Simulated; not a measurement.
# Pt(111) / 4.5 Å vacuum / Ru(0001): current against voltage

Do two unlike metals across vacuum rectify? Test case: Pt(111) / 4.5 Å vacuum / Ru(0001).

Main program and level: unnamed code; plane-wave DFT, PBE, PAW files; density and current solved under bias between two reservoirs (Landauer), atoms on ideal sites.

## 1. Set-up

The cell holds 23 atoms: 11 Pt and 12 Ru. Cell: a = 2.773 Å, b = 2.773 Å, c = 63.563 Å, α = 90.0°, β = 90.0°, γ = 120.0°. It derives from Pt and Ru. Regions: left lead, 11 atoms (11 Pt); right lead, 12 atoms (12 Ru). Vacuum lies along c.

## 2. The bias sweep

The density is solved on a 8×8 mesh with one point along the slab's normal, since vacuum closes the cell; the transmission takes a finer 18×18 mesh, because tunnelling weighs small parts of the zone. The current is taken at 300 K, and the energy step of 0.036 eV resolves that Fermi function; the density is filled with the wider smearing of 0.1 eV, which the coarser mesh needs. The outer part of each lead acts as a reservoir. Both signs of the bias are run because the two electrodes differ.

input.yaml reads:

```yaml
crystal:
  lattice:
    - [2.7731313745, 0.0, 0.0]
    - [-1.3865656872, 2.4016022183, 0.0]
    - [0.0, 0.0, 63.5632506598]
  atoms:
    - { symbol: Pt, position: [0.0, 0.0, 0.1101265264] }
    - { symbol: Pt, position: [0.3333333333, 0.6666666667, 0.1457485605] }
    - { symbol: Pt, position: [0.6666666667, 0.3333333333, 0.1813705947] }
    - { symbol: Pt, position: [0.0, 0.0, 0.2169926288] }
    - { symbol: Pt, position: [0.3333333333, 0.6666666667, 0.252614663] }
    - { symbol: Pt, position: [0.6666666667, 0.3333333333, 0.2882366971] }
    - { symbol: Pt, position: [0.0, 0.0, 0.3238587313] }
    - { symbol: Pt, position: [0.3333333333, 0.6666666667, 0.3594807654] }
    - { symbol: Pt, position: [0.6666666667, 0.3333333333, 0.3951027996] }
    - { symbol: Pt, position: [0.0, 0.0, 0.4307248337] }
    - { symbol: Pt, position: [0.3333333333, 0.6666666667, 0.4663468679] }
    - { symbol: Ru, position: [0.3333333333, 0.6666666667, 0.537142492] }
    - { symbol: Ru, position: [0.6666666667, 0.3333333333, 0.5692089448] }
    - { symbol: Ru, position: [0.3333333333, 0.6666666667, 0.6012753977] }
    - { symbol: Ru, position: [0.6666666667, 0.3333333333, 0.6333418506] }
    - { symbol: Ru, position: [0.3333333333, 0.6666666667, 0.6654083035] }
    - { symbol: Ru, position: [0.6666666667, 0.3333333333, 0.6974747564] }
    - { symbol: Ru, position: [0.3333333333, 0.6666666667, 0.7295412092] }
    - { symbol: Ru, position: [0.6666666667, 0.3333333333, 0.7616076621] }
    - { symbol: Ru, position: [0.3333333333, 0.6666666667, 0.793674115] }
    - { symbol: Ru, position: [0.6666666667, 0.3333333333, 0.8257405679] }
    - { symbol: Ru, position: [0.3333333333, 0.6666666667, 0.8578070208] }
    - { symbol: Ru, position: [0.6666666667, 0.3333333333, 0.8898734736] }
kpoints:
  mp_grid: { grid: [8, 8, 1] }
hamiltonian:
  xc: pbe
scf:
  occupations: { method: fermi_dirac, width: 0.1 }
  max_iter: 80
output:
  current_voltage:
    leads: [[4, 5], [16, 18]]
    bias: [0.3, -0.3, 0.6, -0.6]
    kmesh: [18, 18]
    de: 0.036
    electrode_ends: [10, 11]
  write_potential: true
  write_density: true
  volumetric_format: npy
  elf: true
```

Run with:

```bash
$ dft run input.yaml --threads 4 --pin off --max-ram 15360MiB --backend cpu --events-out ev --progress --plain --runs-dir out
```

Numbers of over 12 decimals in the logs are rounded to 6 here.

What it wrote:

```text
Engine: dft, aarch64-unknown-linux-gnu
Pseudopotentials: kind: paw
Pseudopotential: Pt, paw, valence charge 18, recommended cutoff 420 eV (normal), Pt.paw
Pseudopotential: Ru, paw, valence charge 16, recommended cutoff 420 eV (normal), Ru.paw
Functional definition: PBE
  parameter kappa = 0.804
  parameter beta = 0.066725
  exchange = pbe_x(kappa = kappa, mu = beta*pi^2/3)
  correlation = pbe_c(beta = beta)
Crystal: 23 atoms, lattice volume = 423.329 Å³
Basis set: ecut = 420 eV, 8313 PW (Γ)
Bands: 234, of which v1, the nominal top of the filled ones, is band 195 counted from 1 (194 counted from 0)
Symmetry: 6 space group operations
Space group: P3m1 (ITA 156), of the structure as read, at distance tolerance 7.5e-5 Å
k-points: 10 of 64 (time reversal used)
Non-local potential: Pt, projectors of the file, l = 0: 3, l = 1: 2, l = 2: 2, l = 3: 1
Non-local potential: Ru, projectors of the file, l = 0: 3, l = 1: 2, l = 2: 2, l = 3: 1
PAW form: soft (Blöchl's): semilocal exchange-correlation on the pseudo side does not see the compensation charge
PAW one-centre angular grid: Pt, 590 points (default); XC on 64 Gauss nodes
PAW one-centre angular grid: Ru, 590 points (default); XC on 64 Gauss nodes
Initial density: superposition of atomic densities (neutral atoms: chi_scale 0, normalization atom), corrected by the library's trained network
Initial wavefunctions: pseudopotential atomic-orbital guess
Functional: x = pbe(κ = 0.804, μ = 0.219515), c = pbe(β = 0.066725)
SCF iter   1: F=—  HF=-208294.709118 eV  |F-HF|=—  |Δ(HF+E_count)|=         —  Δρ=3.33e-2  dr2=1.17e3  ethr=1.77e-3  ⟨swp⟩=6.7  Hψ=8351  notcnv=0  defer=28
preconditioner: auto → LDOS  [metal: Δε(μ)=0.005 eV  Ē_g=6.175 eV  σ=0.100 eV  W_gap=0.01  n_scr=132 (ndim 8)  ℏωp=25.9 eV  f_vac=0.196  D(μ)=27.49/eV (n_scr^D=338)  β→1.0]
SCF iter   2: F=—  HF=-208293.765795 eV  |F-HF|=—  |Δ(HF+E_count)|=   9.43e-1  Δρ=1.41e-2  dr2=5.49e1  ethr=1.77e-3  ⟨swp⟩=2.0  Hψ=2728  notcnv=0  defer=48
SCF iter   3: F=—  HF=-208293.675413 eV  |F-HF|=—  |Δ(HF+E_count)|=   9.04e-2  Δρ=1.78e-3  dr2=3.37e-2  ethr=1.77e-3  ⟨swp⟩=1.6  Hψ=2307  notcnv=0  defer=48
SCF iter   4: F=—  HF=-208293.674673 eV  |F-HF|=—  |Δ(HF+E_count)|=   7.40e-4  Δρ=6.88e-4  dr2=2.32e-2  ethr=8.64e-6  ⟨swp⟩=2.4  Hψ=3973  notcnv=0  defer=65
SCF iter   5: F=—  HF=-208293.674254 eV  |F-HF|=—  |Δ(HF+E_count)|=   4.19e-4  Δρ=2.78e-4  dr2=1.54e-3  ethr=5.95e-6  ⟨swp⟩=2.0  Hψ=2959  notcnv=0  defer=65
SCF iter   6: F=—  HF=-208293.674174 eV  |F-HF|=—  |Δ(HF+E_count)|=   7.97e-5  Δρ=1.07e-4  dr2=2.30e-4  ethr=3.95e-7  ⟨swp⟩=2.4  Hψ=3438  notcnv=0  defer=65
SCF iter   7: F=—  HF=-208293.674169 eV  |F-HF|=—  |Δ(HF+E_count)|=   5.08e-6  Δρ=4.93e-5  dr2=5.20e-5  ethr=5.89e-8  ⟨swp⟩=1.8  Hψ=2994  notcnv=0  defer=65
SCF iter   8: F=—  HF=-208293.675468 eV  |F-HF|=—  |Δ(HF+E_count)|=   1.30e-3  Δρ=1.71e-5  dr2=4.69e-6  ethr=1.33e-8  ⟨swp⟩=2.2  Hψ=3260  notcnv=0  defer=51
SCF iter   9: F=—  HF=-208293.675469 eV  |F-HF|=—  |Δ(HF+E_count)|=   1.28e-7  Δρ=8.26e-6  dr2=1.34e-6  ethr=1.20e-9  ⟨swp⟩=2.2  Hψ=3528  notcnv=0  defer=51
SCF iter  10: F=—  HF=-208293.675469 eV  |F-HF|=—  |Δ(HF+E_count)|=   2.24e-8  Δρ=3.99e-6  dr2=3.13e-7  ethr=3.45e-10  ⟨swp⟩=2.0  Hψ=3273  notcnv=0  defer=51
SCF iter  11: F=-208293.675468 eV  HF=-208293.675469 eV  |F-HF|=6.19e-8  |Δ(HF+E_count)|=   6.37e-9  Δρ=2.08e-6  dr2=6.61e-8  ethr=2.56e-11  ⟨swp⟩=10.5  Hψ=6257  notcnv=0
SCF 1 converged in 11 iterations: F = -208293.675468 eV  dr2 = 6.61e-8
  greatest PAW one-centre occupation: 1.000 electrons in one spin orbital (limit 2), on the Pt atom at site 8 (counted from 0), in its partial waves of l = 0
bias +0 V, iteration  1: dr2 1.59e-1 eV, mean Fermi level 17.0527 eV
bias +0 V, iteration  2: dr2 2.99e-2 eV, mean Fermi level 17.0531 eV
bias +0 V, iteration  3: dr2 3.17e-3 eV, mean Fermi level 17.0533 eV
bias +0 V, iteration  4: dr2 3.04e-4 eV, mean Fermi level 17.0546 eV
bias +0 V, iteration  5: dr2 5.12e-5 eV, mean Fermi level 17.0551 eV
bias +0 V, iteration  6: dr2 1.52e-5 eV, mean Fermi level 17.0551 eV
bias +0 V, iteration  7: dr2 3.38e-6 eV, mean Fermi level 17.0552 eV
bias +0 V, iteration  8: dr2 6.52e-7 eV, mean Fermi level 17.0552 eV
bias +0 V, iteration  9: dr2 4.39e-8 eV, mean Fermi level 17.0552 eV
bias +0.3 V, iteration  1: dr2 3.75e2 eV, mean Fermi level 17.0096 eV
bias +0.3 V, iteration  2: dr2 3.74e1 eV, mean Fermi level 17.0344 eV
bias +0.3 V, iteration  3: dr2 3.98e-1 eV, mean Fermi level 17.0483 eV
bias +0.3 V, iteration  4: dr2 9.24e-3 eV, mean Fermi level 17.0487 eV
bias +0.3 V, iteration  5: dr2 4.46e-4 eV, mean Fermi level 17.0488 eV
bias +0.3 V, iteration  6: dr2 7.06e-4 eV, mean Fermi level 17.0476 eV
bias +0.3 V, iteration  7: dr2 1.08e-5 eV, mean Fermi level 17.0482 eV
bias +0.3 V, iteration  8: dr2 1.69e-6 eV, mean Fermi level 17.0483 eV
bias +0.3 V, iteration  9: dr2 5.31e-7 eV, mean Fermi level 17.0483 eV
bias +0.3 V, iteration 10: dr2 1.40e-7 eV, mean Fermi level 17.0483 eV
bias +0.3 V, iteration 11: dr2 1.80e-8 eV, mean Fermi level 17.0483 eV
bias -0.3 V, iteration  1: dr2 6.24e-1 eV, mean Fermi level 17.0631 eV
bias -0.3 V, iteration  2: dr2 9.52e-2 eV, mean Fermi level 17.0605 eV
bias -0.3 V, iteration  3: dr2 4.08e-3 eV, mean Fermi level 17.0616 eV
bias -0.3 V, iteration  4: dr2 1.39e-3 eV, mean Fermi level 17.0618 eV
[...]
bias -0.6 V, iteration  5: dr2 8.57e-5 eV, mean Fermi level 17.0723 eV
bias -0.6 V, iteration  6: dr2 2.24e-4 eV, mean Fermi level 17.0718 eV
bias -0.6 V, iteration  7: dr2 4.26e-5 eV, mean Fermi level 17.0712 eV
bias -0.6 V, iteration  8: dr2 5.83e-6 eV, mean Fermi level 17.0716 eV
bias -0.6 V, iteration  9: dr2 1.78e-6 eV, mean Fermi level 17.0717 eV
bias -0.6 V, iteration 10: dr2 1.04e-6 eV, mean Fermi level 17.0717 eV
bias -0.6 V, iteration 11: dr2 3.42e-7 eV, mean Fermi level 17.0717 eV
bias -0.6 V, iteration 12: dr2 2.93e-8 eV, mean Fermi level 17.0717 eV
transmission: 152 of 1517 steps passed
transmission: 304 of 1517 steps passed
[...]
transmission: 1517 of 1517 steps passed
WARN: The output density's exchange-correlation potential varies sharply where the density is thin. Do not read a vacuum level from v_tot or v_xc, or from such a field of the output density. On a cell that repeats whose density bears no net charge and no dipole along the vacuum's axis use v_es (v_loc + v_h of the components); under efield.dipole_correction with no amplitude use v_es + v_field, which holds any externa [...]
SCF converged after 11 iterations
Free energy (F): -208293.675468 eV
Harris-Foulkes:  -208293.675469 eV  (|F-HF|=6.19e-8)
Internal energy: -208292.652268 eV  (E = F + TS)
E sigma→0 (E₀):  -208293.163868 eV
Entropy (-TS):   -1.023201 eV (-44.487 meV/atom)
Fermi energy:    17.048314 eV
--- Per-component energies (eV) ---
  E_band       = -4515.777033
  E_kinetic    = 13186.939086
  E_local      = -676435.214775  (includes V_loc(G=0)·N_el)
  E_nonlocal   = 6317.797390
  E_hartree    = 332225.024499
  E_xc         = -5165.042448
  E_vxc        = -6200.284212  (∫ρ·V_xc dr)
  E_paw        = -145523.922076  (= ΣΔE_a)
  E_vpaw       = -5835.039486  (= ΣTr[D̂ρ^β])
  E_aug_tail   = 0.000143  (compensation charges beyond the density's cutoff)
  E_ewald      = 267101.765913
  E_smearing   = -1.023201  (= −TS)
  E_closure    = -0.000000  (closes the sum)
  Σ components = -208293.675468   (vs F -208293.675468, Δ=0.00e0)
--- Band table (eV; the first three rows and the last of 10) ---
  k-point 0: bands = [... 191 lower, 15.7037, 15.8255, 15.8255, 15.9423, 16.1311, 16.1311, 16.1361, 16.1361, ... 35 higher]
  k-point 1: bands = [... 191 lower, 15.7079, 15.7719, 15.8894, 15.9016, 15.9390, 16.0179, 16.1177, 16.1718, ... 35 higher]
  k-point 2: bands = [... 191 lower, 16.0804, 16.0958, 16.1013, 16.2584, 16.3133, 16.4878, 16.5255, 16.5415, ... 35 higher]
  k-point 9: bands = [... 191 lower, 17.1021, 17.6553, 17.7034, 17.7974, 18.0535, 18.0610, 18.0943, 18.1360, ... 35 higher]
--- Current–voltage curve ---
  leads      : [4, 5] from 7.00 to 29.64 and [16, 18] from 34.14 to 56.56 Å, reservoirs outside 21.41 and 42.30
  electrodes : end at 29.64 and 34.14 Å
  density    : 248 bands, filled at a thermal energy of 1.000e-1 eV; current at 300 K
  bias (V)   current (A)   every other point   every other energy   edges, levels   drop (V)   electrons moved   misfit (meV)   iterations
        +0      0.0000e0            0.0000e0             0.0000e0        0.0000e0     +0.000            0.00e0           70.0   9
      +0.3     3.7802e-6           3.7751e-6            3.7704e-6       5.5069e-9     +0.266           2.41e-3           38.6   11
      -0.3    -3.5757e-6          -4.6220e-6           -3.5796e-6       2.8431e-9     -0.270          -2.88e-3           88.8   9
      +0.6     7.9215e-6           7.5765e-6            7.9606e-6       8.6424e-8     +0.538           6.26e-3           44.9   11
      -0.6    -6.4001e-6          -6.9632e-6           -6.3971e-6       3.0171e-8     -0.539          -5.32e-3          112.6   12
  At 0 V the conductance is 1.1499e-5 S, 1.7266e14 S/m².
```

It took 12 min on 4 threads of Arm Neoverse V2, shared host; peak memory 3 GiB; 36 min of CPU time.

The column dr2 measures how far the density is from self-consistency, as an energy; F and HF (Harris–Foulkes) agree once it is small.

Numbers from this step:

```yaml
free_energy: -208293.6755 eV
energy_at_zero_smearing: -208293.1639 eV
fermi_energy: 17.05 eV
conductance_at_0_v: 1.73e14 S/m²
conductance_at_0_v_per_cell: 0.1484 G₀
current_at_0p3_v: 3.78e-6 A
voltage_drop_at_0p3_v: 0.2655 V
current_at_minus_0p3_v: -3.58e-6 A
voltage_drop_at_minus_0p3_v: -0.2696 V
current_at_0p6_v: 7.92e-6 A
voltage_drop_at_0p6_v: 0.5383 V
current_at_minus_0p6_v: -6.40e-6 A
voltage_drop_at_minus_0p6_v: -0.5390 V
cell_area: 6.660 Å²
i_v_at_the_lowest_positive_bias_per_cell: 0.1626 G₀
```

Cell area 6.660 Å². The current through one cell, I by bias:

```
bias (V)  current through one cell, I (μA)
  -0.600                             -6.40
  -0.300                             -3.58
   0.000                                 0
   0.300                              3.78
   0.600                              7.92
```

Curves for up to five of the biases; the window between the two Fermi levels is ±V/2. Table of transmission per spin, zone mean by energy, zero at the mean Fermi level; read off at these points:

```
energy (eV)    0 V  0.3 V  -0.3 V  0.6 V  -0.6 V
     -0.576      -      -       -  0.156  0.0825
     -0.504      -      -       -  0.159  0.0887
     -0.468      -      -       -  0.155   0.110
     -0.396      -  0.167  0.0923  0.141  0.0815
     -0.360      -  0.165   0.103  0.153  0.0827
     -0.288  0.165  0.160   0.140  0.172  0.0815
     -0.216  0.166  0.186   0.142  0.162   0.107
     -0.180  0.162  0.196   0.158  0.155   0.138
     -0.108  0.178  0.159   0.150  0.164   0.143
     -0.072  0.174  0.165   0.154  0.178   0.155
      0.000  0.140  0.151   0.169  0.163   0.159
      0.072  0.137  0.163   0.148  0.170   0.159
      0.108  0.163  0.153   0.142  0.184   0.151
      0.180  0.142  0.145   0.132  0.156   0.146
      0.216  0.141  0.162   0.149  0.153   0.139
      0.288  0.131  0.141   0.135  0.210   0.131
      0.360      -  0.141   0.125  0.175   0.141
      0.396      -  0.191   0.128  0.187   0.130
      0.468      -      -       -  0.131   0.123
      0.504      -      -       -  0.120   0.121
      0.576      -      -       -  0.133   0.129
```

Open channels of the leads at 0 V, zone mean against energy, zero at the Fermi level:

```
energy (eV)  channels left  channels right
     -0.288           1.84            1.52
     -0.252           1.97            1.52
     -0.216           2.06            1.45
     -0.180           2.08            1.45
     -0.144           2.04            1.43
     -0.108           1.93            1.54
     -0.072           1.90            1.58
     -0.036           1.95            1.54
      0.000           1.86            1.51
      0.036           1.79            1.51
      0.072           1.72            1.43
      0.108           1.60            1.45
      0.144           1.44            1.49
      0.180           1.23            1.47
      0.216           1.16            1.40
      0.252           1.21            1.40
      0.288           1.05            1.47
```

Table of Hartree potential energy less that at 0 V, planar mean by z:

```
z (Å)  0.3 V (eV)  -0.3 V (eV)  0.6 V (eV)  -0.6 V (eV)
  2.5      0.0586      -0.0632       0.120       -0.123
  5.0       0.127       -0.130       0.258       -0.256
  7.5       0.142       -0.143       0.289       -0.282
 10.0       0.142       -0.142       0.288       -0.282
 12.5       0.140       -0.141       0.285       -0.279
 15.0       0.137       -0.138       0.278       -0.274
 17.5       0.135       -0.136       0.273       -0.271
 20.0       0.134       -0.137       0.270       -0.273
 22.5       0.135       -0.139       0.276       -0.277
 25.0       0.137       -0.140       0.280       -0.281
 27.5       0.139       -0.139       0.280       -0.280
 30.0       0.133       -0.129       0.270       -0.268
 32.5    -0.00776       0.0184     -0.0651      0.00560
 35.0     -0.0965        0.111      -0.211        0.216
 37.5      -0.101        0.110      -0.219        0.212
 40.0      -0.128        0.129      -0.260        0.257
 42.5      -0.133        0.134      -0.269        0.271
 45.0      -0.141        0.142      -0.280        0.289
 47.5      -0.147        0.148      -0.291        0.301
 50.0      -0.153        0.153      -0.303        0.310
 52.5      -0.156        0.156      -0.309        0.316
 55.0      -0.157        0.157      -0.311        0.318
 57.5      -0.159        0.158      -0.314        0.318
 60.0      -0.114        0.109      -0.224        0.220
 62.5     -0.0433       0.0380     -0.0830       0.0788
```

Electrostatic potential energy in the ca plane at fractional y = 0.667, with atoms of Pt and Ru within 0.2 Å of it. With pseudopotentials it is smooth inside the atoms' cores, unlike the true potential.

Ten even steps from '0' (-71 eV) to '9' (22 eV), each cell a mean:
```
99766899866799999999999999999999876789999998
99766899866799999999999999999999876789999998
99877899877899876799999999987789887899877899
89989999999999632479999999841268998998522589
89999999999998410158999999610038999997200279
89999999999998410158999999610038999997200279
89999999999998632379999999741258999998411589
99888899887899876789999999976789988899866899
```
Columns run along c (16.0 Å, from fractional 0.38 to 0.63 of the cell; values clipped at the 3rd and 97th percentile), rows up along a (2.8 Å). Atoms in or near the plane, at fractional coordinates: Pt at (0.47, 0.33), Ru at (0.54, 0.33), Ru at (0.60, 0.33).

Valence density in the ca plane at fractional y = 0.667, with atoms of Pt and Ru within 0.2 Å of it. It is the smooth field of the valence electrons, not physical close to the nuclei.

Ten even steps from '0' (0 e/Å³) to '9' (11 e/Å³), each cell a mean:
```
00011000011000000000000000000000011000000000
00011000011000000000000000000000011000000000
00010000000000011000000000001100000000011000
00000000000000145310000000024410000000244200
00000000000000389720000000158730000001488410
00000000000000389720000000158730000001488410
00000000000000146410000000035410000000255200
00000000000000011100000000001100000000011000
```
Columns run along c (16.0 Å, from fractional 0.38 to 0.63 of the cell), rows up along a (2.8 Å). Atoms in or near the plane, at fractional coordinates: Pt at (0.47, 0.33), Ru at (0.54, 0.33), Ru at (0.60, 0.33).

ELF in the ca plane at fractional y = 0.667, with atoms of Pt and Ru within 0.2 Å of it. It is the smooth field of the valence electrons, not physical close to the nuclei.

Values, 5 rows by 16 columns, each cell a mean:
```
0.27 0.41 0.28 0.40 0.29 0.25 0.27 0.12 0.07 0.26 0.27 0.25 0.40 0.25 0.27 0.26
0.26 0.35 0.25 0.33 0.26 0.32 0.33 0.14 0.06 0.22 0.36 0.27 0.31 0.27 0.35 0.27
0.26 0.25 0.17 0.24 0.25 0.56 0.54 0.18 0.05 0.30 0.59 0.35 0.26 0.34 0.59 0.36
0.26 0.24 0.15 0.23 0.25 0.59 0.57 0.19 0.05 0.33 0.54 0.36 0.28 0.35 0.54 0.38
0.26 0.29 0.23 0.30 0.25 0.40 0.40 0.16 0.06 0.22 0.47 0.29 0.26 0.28 0.47 0.29
```
Columns run along c (16.0 Å, from fractional 0.38 to 0.63 of the cell), rows up along a (2.8 Å). Atoms in or near the plane, at fractional coordinates: Pt at (0.47, 0.33), Ru at (0.54, 0.33), Ru at (0.60, 0.33).

The biased cycles converged, and the potential of a lead differs from one period to the next by at most 113 meV, more than the few hundredths of an eV wanted.

By hand: at 0.6 V the transmission averages 0.171 per spin between −V/2 and V/2, so I ≈ G0 T V = 7.748×10⁻⁵ S × 0.171 × 0.6 V = 7.9e-6 A, against 7.9e-6 A from the program's sum.

## 3. Slope of the curve

This step: plane-wave DFT, PBE, PAW files; density and current solved under bias between two reservoirs (Landauer), differences of the sweep.

dI/dV by differences against bias:

```
bias (V)  dI/dV by differences (G0 a cell)
  -0.450                             0.122
  -0.150                             0.154
   0.150                             0.163
   0.450                             0.178
```

Rectification, by row:

```
|V| (V)  I(+V) / |I(-V)|
    0.3            1.057
    0.6            1.238
```

## 4. Summary of results

```json
{
  "conductance at 0 V": "1.7e14 S/m²",
  "current density at -0.6 V": "-9.61e13 A/m²",
  "current density at -0.3 V": "-5.37e13 A/m²",
  "current density at 0.3 V": "5.68e13 A/m²",
  "current density at 0.6 V": "1.19e14 A/m²",
  "voltage drop at 0.6 V": "0.538 V"
}
```

What this shows: The junction passes 1.2e14 A/m² at 0.6 V and has a conductance of 1.7e14 S/m² at 0 V. With 0.15 G0 per surface cell the junction lies between tunnelling and contact. 89.7 % of the bias falls between the cuts in the two leads at 0.6 V, the rest at the reservoirs. From 0.3 to 0.6 V in size, I/V changes by a factor of 1.0 on the positive branch (near linear) and 0.89 on the negative one (near linear). At ±0.6 V the current is 1.2 times larger when the lower lead has the higher Fermi level, and the half mesh gives the same sense (1.1). The leads' potential fails to repeat by up to 113 meV, more than the few hundredths of an eV wanted. On every other k-point the current differs by up to 29 % (at -0.3 V), so the mesh isn't converged. Spin-orbit coupling is left out, which matters for Pt. Ru(0001) is stretched by 2.5 % in plane to fit Pt(111), at its own atomic volume.

[Logs are printed without paths, hosts, clocks, repeated set-up lines and the standing remarks that a program may print on its own settings, such as how far it seeks lower states.]

[Hosts, paths, dates, database ids (printed as entryN), source tags and the programs' standing remarks are cut or masked in the printed files.]
